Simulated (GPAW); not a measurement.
Records of electronic-structure calculations.

```
! title: 1T-IrS2 monolayer: work function by functional and basis
! method: GPAW, PAW setups; slab in vacuum (and 2 further levels or steps)
! program: GPAW 26.7.0
! settings of one run: mode pw, cutoff 400 eV, PBE, k mesh (9, 9), fermi-dirac smearing, smearing width 0.05 eV, nbands 160, dipole on, probe 6.8 Å, vac 9 Å
! cost: 9 runs, 9.7 min in all on 1 thread of Arm Neoverse V1, shared host (the runs of this entry)
! notes: The cell holds an odd number of electrons, so without spin polarisation it must come out metallic and without a moment, whatever its true state. The layer’s cell and atoms come from the relaxation; spin-orbit coupling and temperature are left out.
! work function, upper and lower face: 5.865 and 5.872 eV
! dipole along the normal: 4.5e-4 e Å
CELL_PARAMETERS angstrom
3.56251 0.00000 0.00000
-1.78125 3.08522 0.00000
0.00000 0.00000 20.38770
ATOMIC_POSITIONS crystal
S 0.66666 0.33333 0.44144
Ir 0.00000 0.00000 0.50000
S 0.33333 0.66667 0.55856
```

[Logs are printed without paths, hosts, clocks, repeated set-up lines and the standing remarks that a program may print on its own settings, such as how far it seeks lower states.]

[Hosts, paths, dates, database ids (printed as entryN), source tags and the programs' standing remarks are cut or masked in the printed files.]
